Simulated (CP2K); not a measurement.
# Near-edge X-ray absorption of toluene by TDDFT

Aim: the absorption lines of gas-phase toluene (C K edge), atom by atom, and how they depend on functional, basis and the core-level correction.

Program: CP2K 2026.2. Level of theory: linear-response TDDFT with core-valence separation, all-electron GAPW. Results are calculated unless marked as measured.

**1. The structure**

Bond lengths: C1–C2 1.500 Å, C2–C3 1.400 Å, C3–C4 1.396 Å, C4–C5 1.394 Å, C5–C6 1.394 Å, C2–C7 1.400 Å, C6–C7 1.396 Å, C1–H8 1.095 Å, C1–H9 1.095 Å, C1–H10 1.094 Å, C3–H11 1.088 Å, C4–H12 1.087 Å, C5–H13 1.087 Å, C6–H14 1.087 Å. Angles: C1–C2–C3 120.4°, C1–C2–C7 120.4°, C3–C2–C7 119.1°, C2–C1–H8 110.9°, C2–C1–H9 110.9°, C2–C1–H10 110.0°, H8–C1–H9 107.2°, H8–C1–H10 108.9°, H9–C1–H10 108.9°, C2–C3–C4 120.4°, C2–C3–H11 120.3°, C4–C3–H11 119.2°, C3–C4–C5 120.1°, C3–C4–H12 119.9°.

**2. Relaxing the start structure**

The start structure is a rough guess, built from the bonding pattern.

Contents of run.inp:

```
&GLOBAL
  PROJECT mol
  RUN_TYPE GEO_OPT
  PRINT_LEVEL LOW
  PREFERRED_DIAG_LIBRARY SCALAPACK
&END GLOBAL
&MOTION
  &GEO_OPT
    OPTIMIZER BFGS
    MAX_ITER 60
    MAX_FORCE 6.0E-4
    MAX_DR 6.0E-3
    RMS_DR 3.0E-3
  &END GEO_OPT
&END MOTION
&FORCE_EVAL
  &DFT
    BASIS_SET_FILE_NAME BASIS_MOLOPT_UZH
    POTENTIAL_FILE_NAME POTENTIAL_UZH
    CHARGE 0
    &MGRID
      CUTOFF 320
      REL_CUTOFF 40
    &END MGRID
    &SCF
      EPS_SCF 1.0E-6
      MAX_SCF 60
    &END SCF
    &XC
      &XC_FUNCTIONAL PBE
      &END XC_FUNCTIONAL
    &END XC
  &END DFT
  &SUBSYS
    &CELL
      ABC 13 13 13
      PERIODIC XYZ
    &END CELL
    &TOPOLOGY
      &CENTER_COORDINATES
      &END CENTER_COORDINATES
    &END TOPOLOGY
    &COORD
      C    -2.219100   -0.098800   -0.002900
      C    -0.721100   -0.028300    0.023600
      C     0.040900   -1.191200    0.191200
      C     1.435500   -1.129800    0.184400
      C     2.079700    0.092100   -0.000500
      C     1.329900    1.252600   -0.182800
      C    -0.064800    1.192500   -0.176100
      H    -2.660600    0.831700    0.369000
      H    -2.583400   -0.909100    0.637300
      H    -2.567400   -0.271900   -1.025800
      H    -0.448000   -2.152800    0.329200
      H     2.019000   -2.036400    0.320400
      H     3.165200    0.139300   -0.006600
      H     1.831000    2.205100   -0.333300
      H    -0.636800    2.105000   -0.327000
    &END COORD
    &KIND C
      BASIS_SET TZV2P-MOLOPT-PBE-GTH-q4
      POTENTIAL GTH-PBE-q4
    &END KIND
    &KIND H
      BASIS_SET TZV2P-MOLOPT-PBE-GTH-q1
      POTENTIAL GTH-PBE-q1
    &END KIND
  &END SUBSYS
&END FORCE_EVAL
```

Launch:

```sh
OMP_NUM_THREADS=4 cp2k.psmp -i run.inp -o run.out
```

Numbers of over 12 decimals in the logs are rounded to 6 here.

The log of the run:

```text
 [... set-up and first SCF ...]
    14 DIIS/Diag.  0.12E-05    0.8     0.00000081       -44.5724770237 -4.19E-12
  *** SCF run converged in    14 steps ***
  Electronic density on regular grids:        -36.0000000000        0.0000000000
  Core density on regular grids:               35.9999999971       -0.0000000029
  Total charge density on r-space grids:       -0.0000000028
  Total charge density g-space grids:          -0.0000000028
  Overlap energy of the core charge distribution:               3.89836e-06
[...]
Total charge density on r-space grids:       -0.0000000029
  Total charge density g-space grids:          -0.0000000029
  Overlap energy of the core charge distribution:               3.54868e-06
  Self energy of the core charge distribution:               -104.572442
  Core Hamiltonian energy:                                     33.138459
  Hartree energy:                                              41.894142
  Exchange-correlation energy:                                -15.033172
  Total energy:                                               -44.573009
 ENERGY| Total FORCE_EVAL ( QS ) energy [hartree]            -44.573009
```

It took 77 s on 4 threads of Arm Neoverse V2, shared host; peak memory 1.3 GiB.

The optimisation converged. Bond lengths (Å): C1–C2 1.508, C2–C3 1.404, C2–C7 1.404, C3–C4 1.397, C4–C5 1.398, C5–C6 1.398, C6–C7 1.398, C–H 1.090 to 1.101.

**3. C K edge, PBEh(45%), aug-cc-pVDZ**

One atom of each bonding pattern is excited: C1 (bonded to C and 3 H), C2 (bonded to 3 C), C3 (bonded to 2 C and H), counted 2 times, C4 (bonded to 2 C and H), counted 2 times and C5 (bonded to 2 C and H).

Contents of run.inp:

```
&GLOBAL
  PROJECT mol
  RUN_TYPE ENERGY
  PRINT_LEVEL LOW
  PREFERRED_DIAG_LIBRARY SCALAPACK
&END GLOBAL
&FORCE_EVAL
  &DFT
    BASIS_SET_FILE_NAME EMSL_BASIS_SETS
    POTENTIAL_FILE_NAME POTENTIAL
    AUTO_BASIS RI_XAS MEDIUM
    CHARGE 0
    &MGRID
      CUTOFF 300
      REL_CUTOFF 50
      NGRIDS 5
    &END MGRID
    &QS
      METHOD GAPW
    &END QS
    &POISSON
      PERIODIC NONE
      PSOLVER WAVELET
    &END POISSON
    &SCF
      SCF_GUESS ATOMIC
      EPS_SCF 1.0E-07
      MAX_SCF 60
    &END SCF
    &XC
      &XC_FUNCTIONAL
        &HYB_GGA_XC_PBEH
          _BETA 0.45
        &END HYB_GGA_XC_PBEH
      &END XC_FUNCTIONAL
      &HF
        FRACTION 0.45
        &MEMORY
          MAX_MEMORY 6000
        &END MEMORY
      &END HF
    &END XC
    &XAS_TDP
      &DONOR_STATES
        DEFINE_EXCITED BY_INDEX
        ATOM_LIST 1 2 3 4 5
        STATE_TYPES 1s 1s 1s 1s 1s
        N_SEARCH 7
        LOCALIZE
      &END DONOR_STATES
      TAMM_DANCOFF T
      N_EXCITED 30
      GRID C 150 200
      &KERNEL
        RI_REGION 3
        &XC_FUNCTIONAL
          &HYB_GGA_XC_PBEH
            _BETA 0.45
          &END HYB_GGA_XC_PBEH
        &END XC_FUNCTIONAL
        &EXACT_EXCHANGE
          FRACTION 0.45
        &END EXACT_EXCHANGE
      &END KERNEL
    &END XAS_TDP
    &LOCALIZE
    &END LOCALIZE
  &END DFT
  &SUBSYS
    &CELL
      ABC 14 14 14
      PERIODIC NONE
    &END CELL
    &TOPOLOGY
      &CENTER_COORDINATES
      &END CENTER_COORDINATES
    &END TOPOLOGY
    &COORD
      C    -2.230403   -0.099368   -0.002845
      C    -0.723571   -0.030852    0.009946
      C     0.050138   -1.187971    0.189997
      C     1.446230   -1.130204    0.180926
      C     2.097762    0.092537   -0.006647
      C     1.340285    1.253638   -0.185138
      C    -0.055806    1.189826   -0.175734
      H    -2.677781    0.836791    0.356364
      H    -2.599724   -0.919589    0.626974
      H    -2.611312   -0.273596   -1.021108
      H    -0.448630   -2.146461    0.345209
      H     2.026547   -2.041790    0.326634
      H     3.186750    0.140317   -0.007701
      H     1.837597    2.213426   -0.327687
      H    -0.638083    2.103296   -0.309191
    &END COORD
    &KIND C
      BASIS_SET aug-cc-pVDZ
      POTENTIAL ALL
    &END KIND
    &KIND H
      BASIS_SET aug-cc-pVDZ
      POTENTIAL ALL
    &END KIND
  &END SUBSYS
&END FORCE_EVAL
```

The log of the run:

```text
[banner, memory and clock lines left out]
 [... set-up lines ...]
 [... banner ...]
 TOTAL NUMBERS AND MAXIMUM NUMBERS
  Total number of            - Atomic kinds:                                   2
                             - Atoms:                                         15
                             - Shell sets:                                    96
                             - Shells:                                       103
                             - Primitive Cartesian functions:                175
                             - Cartesian basis functions:                    247
                             - Spherical basis functions:                    233
  Maximum angular momentum of the orbital basis functions:                     2
 SCF PARAMETERS         Density guess:                                    ATOMIC
                        max_scf:                                              60
                        max_scf_history:                                       0
                        max_diis:                                              4
                        eps_scf:                                        1.00E-07
                        eps_scf_history:                                0.00E+00
                        eps_diis:                                       1.00E-01
                        eps_eigval:                                     1.00E-05
                        level_shift [a.u.]:                             0.000000
                        Mixing method:                           DIRECT_P_MIXING
                        No outer SCF
 Extrapolation method: initial_guess
 Number of electrons:                                                         50
 Number of occupied orbitals:                                                 25
 Number of molecular orbitals:                                                25
 Number of orbital functions:                                                233
 Number of independent orbital functions:                                    233
 SCF WAVEFUNCTION OPTIMIZATION
  Step     Update method      Time    Convergence         Total energy    Change
     1 P_Mix/Diag. 0.40E+00   12.3     4.92502490      -273.4929929675 -2.73E+02
     2 P_Mix/Diag. 0.40E+00    2.5     2.74080509      -272.3360070600  1.16E+00
     3 P_Mix/Diag. 0.40E+00    2.7     1.58213602      -271.8145898978  5.21E-01
     4 P_Mix/Diag. 0.40E+00    2.5     0.91771544      -271.5682809978  2.46E-01
     5 P_Mix/Diag. 0.40E+00    2.5     0.53036823      -271.4452105360  1.23E-01
     6 P_Mix/Diag. 0.40E+00    2.5     0.30409609      -271.3805151926  6.47E-02
     7 P_Mix/Diag. 0.40E+00    2.5     0.17241265      -271.3450904091  3.54E-02
     8 P_Mix/Diag. 0.40E+00    2.5     0.09632751      -271.3250985478  2.00E-02
     9 DIIS/Diag.  0.10E-02    2.5     0.06989859      -271.3135759408  1.15E-02
    10 DIIS/Diag.  0.53E-04    2.5     0.00012497      -271.2970096532  1.66E-02
    11 DIIS/Diag.  0.36E-04    2.5     0.00039840      -271.2970096642 -1.10E-08
    12 DIIS/Diag.  0.27E-04    2.5     0.00012808      -271.2970096681 -3.98E-09
    13 DIIS/Diag.  0.35E-05    2.5     0.00000471      -271.2970096696 -1.43E-09
    14 DIIS/Diag.  0.84E-06    2.6     0.00000155      -271.2970096696 -1.18E-11
    15 DIIS/Diag.  0.31E-06    2.5     0.00000075      -271.2970096696 -8.53E-13
    16 DIIS/Diag.  0.22E-06    2.6     0.00000059      -271.2970096696  2.84E-13
    17 DIIS/Diag.  0.47E-07    2.6     0.00000012      -271.2970096696 -3.41E-13
    18 DIIS/Diag.  0.35E-07    2.6     0.00000003      -271.2970096696 -1.71E-13
  *** SCF run converged in    18 steps ***
  Electronic density on regular grids:        -36.9273490138       13.0726509862
  Core density on regular grids:               50.0000000000       -0.0000000000
  Hard and soft densities (Lebedev):         -310.2392166029     -297.1665651660
  Total Rho_soft + Rho1_hard - Rho1_soft      -50.0000004506
  Total charge density (r-space):              -0.0000004506
  Total Rho_soft + Rho0_soft (g-space):        -0.0000005274
  Overlap energy of the core charge distribution:               1.32281e-05
  Self energy of the core charge distribution:               -215.073018
  Core Hamiltonian energy:                                    -47.522671
  Hartree energy:                                              87.882301
  Exchange-correlation energy:                                 -9.230486
  Hartree-Fock Exchange energy:                               -17.597920
  GAPW| Exc from hard and soft atomic rho1:                   -13.822008
  GAPW| local Eh = 1 center integrals:                        -55.933221
  Total energy:                                              -271.297010
  !===========================================================================!
  !                              XAS TDP                                      !
  !    Starting TDDFPT driven X-rays absorption spectroscopy calculations     !
  !===========================================================================!
  # Create and initialize the XAS_TDP environment
 LOCALIZE| The spread relative to a set of orbitals is computed
 LOCALIZE| Orbitals to be localized: Those with index between          1 and        7
 LOCALIZE| Spread defined by the Berry phase operator
[...]
[... set-up lines ...]
  XAS_TDP| Exact Exchange Kernel: Yes
  EXACT_EXCHANGE| Scale: 0.450
  EXACT_EXCHANGE| Potential : Coulomb
  EXACT_EXCHANGE| EPS_SCREENING: 1.0E-08
  XAS_TDP| Overlap matrix occupation:  1.00
  # Localizing core orbitals for better identification
    Spread Functional     sum_in -w_i ln(|z_in|^2)    sum_in w_i(1-|z_in|^2)
                          sum_in w_i(1-|z_in|^2)/n
    Initial Spread (Berry) :                20.5961841279       18.3887657953
                                             2.6269665422
    Localization by iterative Jacobi rotation
    Localization  for spin   1 converged in      4 iterations
    Spread Functional     sum_in -w_i ln(|z_in|^2)    sum_in w_i(1-|z_in|^2)
                          sum_in w_i(1-|z_in|^2)/n
    Total Spread (Berry) :                   0.6891287267        0.6884913598
                                             0.0983559085
  # Diagonalize localized MOs wrt the KS matrix in the subspace of each excited
    atom for better donor state identification.
  # Assign the relevant subset of the    7  lowest energy MOs to excited atoms
                    Associated    Associated        Distance to   MO spread (Ang^2)
  Spin  MO index    atom index     atom kind    MO center (Ang)   -w_i ln(|z_ij|^2)
     1         1             2             C          6.672E-06           2.756E-02
     1         2             4             C          2.880E-06           2.757E-02
     1         4             5             C          8.975E-07           2.757E-02
     1         6             3             C          5.620E-07           2.757E-02
     1         7             1             C          5.074E-06           2.757E-02
  # Integrating the xc kernel on the atomic grids ...
      Excited atom, natoms in RI_REGION:
                 1                    9
                 2                   12
                 3                   10
                 4                    9
                 5                    9
  # Computing the RI 3-center Coulomb integrals ...
  # Computing the RI 3-center Exchange integrals for batch    1(/   3) of 2 atoms of kind: C
  # Start of calculations for donor state of type 1s for atom   3 of kind C
    The following localized MO(s) have been associated with the donor state(s)
    based on the overlap with the components of a minimal STO basis:
                                             Spin   MO index     overlap(sum)
                                                1          6          0.97231
    The next best overlap for spin 1 is 0.00000 for MO with index    1
    Mulliken population analysis retricted to the associated MO(s) yields:
                                                  Spin  MO index     charge
                                                     1         6      0.970
    Calculations done:
    First singlet XAS excitation energy (eV):                281.393449
  # Start of calculations for donor state of type 1s for atom   4 of kind C
    The following localized MO(s) have been associated with the donor state(s)
    based on the overlap with the components of a minimal STO basis:
                                             Spin   MO index     overlap(sum)
                                                1          2          0.97648
    The next best overlap for spin 1 is 0.00000 for MO with index    1
    Mulliken population analysis retricted to the associated MO(s) yields:
                                                  Spin  MO index     charge
                                                     1         2      0.975
    Calculations done:
    First singlet XAS excitation energy (eV):                281.400722
  # Computing the RI 3-center Exchange integrals for batch    2(/   3) of 1 atoms of kind: C
  # Start of calculations for donor state of type 1s for atom   5 of kind C
    The following localized MO(s) have been associated with the donor state(s)
    based on the overlap with the components of a minimal STO basis:
                                             Spin   MO index     overlap(sum)
                                                1          4          0.97635
    The next best overlap for spin 1 is 0.00000 for MO with index    1
    Mulliken population analysis retricted to the associated MO(s) yields:
                                                  Spin  MO index     charge
                                                     1         4      0.975
    Calculations done:
    First singlet XAS excitation energy (eV):                281.467148
  # Computing the RI 3-center Exchange integrals for batch    3(/   3) of 2 atoms of kind: C
  # Start of calculations for donor state of type 1s for atom   1 of kind C
    The following localized MO(s) have been associated with the donor state(s)
    based on the overlap with the components of a minimal STO basis:
                                             Spin   MO index     overlap(sum)
                                                1          7          0.98706
    The next best overlap for spin 1 is 0.00000 for MO with index    1
    Mulliken population analysis retricted to the associated MO(s) yields:
                                                  Spin  MO index     charge
                                                     1         7      0.986
    Calculations done:
    First singlet XAS excitation energy (eV):                283.558396
  # Start of calculations for donor state of type 1s for atom   2 of kind C
    The following localized MO(s) have been associated with the donor state(s)
    based on the overlap with the components of a minimal STO basis:
                                             Spin   MO index     overlap(sum)
                                                1          1          0.97632
    The next best overlap for spin 1 is 0.00000 for MO with index    1
    Mulliken population analysis retricted to the associated MO(s) yields:
                                                  Spin  MO index     charge
                                                     1         1      0.975
    Calculations done:
    First singlet XAS excitation energy (eV):                281.634732
  !===========================================================================!
  !     End of TDDFPT driven X-rays absorption spectroscopy calculations      !
  !===========================================================================!
 ENERGY| Total FORCE_EVAL ( QS ) energy [hartree]           -271.297010
```

Elapsed: 71 s, on 4 threads; peak memory 3.2 GiB; 3.7 min of CPU time.

233 basis functions. The leading line of an atom is its first one with 35 % of the strongest within 2.5 eV of its lowest line over the strength cut. The first lines with a strength over 0.0015, states within 0.01 eV together:

| atom | energy (eV) | states | strength, one atom |
| --- | --- | --- | --- |
| C1 (bonded to C and 3 H) | 283.56 | 1 | 0.0031 |
|  | 283.80 | 1 | 0.0061 |
|  | 284.03 | 1 | 0.0044 |
|  | 284.60 | 1 | 0.0144 |
|  | 284.85 | 1 | 0.0171 |
|  | 285.55 | 1 | 0.0053 |
|  | 285.76 | 1 | 0.0021 |
| C2 (bonded to 3 C) | 281.63 | 1 | 0.0552 |
|  | 285.43 | 1 | 0.0018 |
|  | 285.97 | 1 | 0.0034 |
|  | 286.67 | 1 | 0.0024 |
|  | 287.30 | 1 | 0.0037 |
|  | 287.57 | 1 | 0.0025 |
|  | 287.77 | 1 | 0.0073 |
| C3 (bonded to 2 C and H), 2 alike | 281.39 | 1 | 0.0504 |
|  | 284.13 | 1 | 0.0106 |
|  | 285.01 | 1 | 0.0020 |
|  | 285.10 | 1 | 0.0016 |
|  | 285.51 | 1 | 0.0019 |
|  | 285.60 | 1 | 0.0020 |
|  | 286.29 | 1 | 0.0019 |
| C4 (bonded to 2 C and H), 2 alike | 281.40 | 1 | 0.0525 |
|  | 284.16 | 1 | 0.0105 |
|  | 285.15 | 1 | 0.0017 |
|  | 285.71 | 1 | 0.0024 |
|  | 286.00 | 1 | 0.0025 |
|  | 286.81 | 1 | 0.0061 |
|  | 287.45 | 1 | 0.0027 |
| C5 (bonded to 2 C and H) | 281.47 | 1 | 0.0517 |
|  | 284.10 | 1 | 0.0101 |
|  | 285.10 | 1 | 0.0021 |
|  | 285.92 | 1 | 0.0029 |
|  | 286.18 | 1 | 0.0045 |
|  | 286.80 | 1 | 0.0050 |
|  | 287.60 | 1 | 0.0046 |

On this uncorrected scale the thresholds (GW2X ionisation energy less its shift, from the run below) lie at C1 285.8, C2 286.3, C3 285.9, C4 286.0 and C5 285.9 eV; lines above them are discretised continuum.

Broadened with Gaussians of full width 0.5 eV, alike atoms added (oscillator strength per eV; rows of zeros left out):

| E (eV) | sum | C1 | C2 | C3 |
| --- | --- | --- | --- | --- |
| 280.75 | 0.004 | 0.000 | 0.000 | 0.002 |
| 281.00 | 0.078 | 0.000 | 0.001 | 0.034 |
| 281.25 | 0.381 | 0.000 | 0.020 | 0.150 |
| 281.50 | 0.523 | 0.000 | 0.084 | 0.166 |
| 281.75 | 0.227 | 0.000 | 0.089 | 0.046 |
| 282.00 | 0.035 | 0.000 | 0.024 | 0.003 |
| 282.25 | 0.002 | 0.000 | 0.002 | 0.000 |
| 283.25 | 0.003 | 0.002 | 0.000 | 0.000 |
| 283.50 | 0.011 | 0.010 | 0.000 | 0.001 |
| 283.75 | 0.038 | 0.018 | 0.000 | 0.008 |
| 284.00 | 0.096 | 0.017 | 0.000 | 0.033 |
| 284.25 | 0.099 | 0.014 | 0.000 | 0.034 |
| 284.50 | 0.058 | 0.034 | 0.000 | 0.009 |
| 284.75 | 0.059 | 0.050 | 0.000 | 0.006 |
| 285.00 | 0.054 | 0.030 | 0.001 | 0.013 |
| 285.25 | 0.039 | 0.010 | 0.002 | 0.014 |
| 285.50 | 0.048 | 0.013 | 0.004 | 0.018 |
| 285.75 | 0.063 | 0.016 | 0.005 | 0.016 |
| 286.00 | 0.068 | 0.018 | 0.007 | 0.013 |
| 286.25 | 0.061 | 0.014 | 0.004 | 0.022 |
| 286.50 | 0.070 | 0.024 | 0.005 | 0.020 |
| 286.75 | 0.105 | 0.044 | 0.006 | 0.021 |
| 287.00 | 0.101 | 0.050 | 0.006 | 0.019 |
| 287.25 | 0.081 | 0.031 | 0.011 | 0.020 |
| 287.50 | 0.097 | 0.009 | 0.017 | 0.035 |
| 287.75 | 0.098 | 0.005 | 0.021 | 0.030 |
| 288.00 | 0.077 | 0.008 | 0.016 | 0.019 |
| 288.25 | 0.070 | 0.023 | 0.013 | 0.009 |
| 288.50 | 0.070 | 0.033 | 0.013 | 0.005 |
| 288.75 | 0.062 | 0.019 | 0.019 | 0.010 |

(Continued in part 2 of 2.)

[Banner, clock and machine lines of the logs are left out without a mark of their own.]

[Logs are printed without paths, hosts, clocks, repeated set-up lines and the standing remarks that a program may print on its own settings, such as how far it seeks lower states.]

[Hosts, paths, dates, database ids (printed as entryN), source tags and the programs' standing remarks are cut or masked in the printed files.]
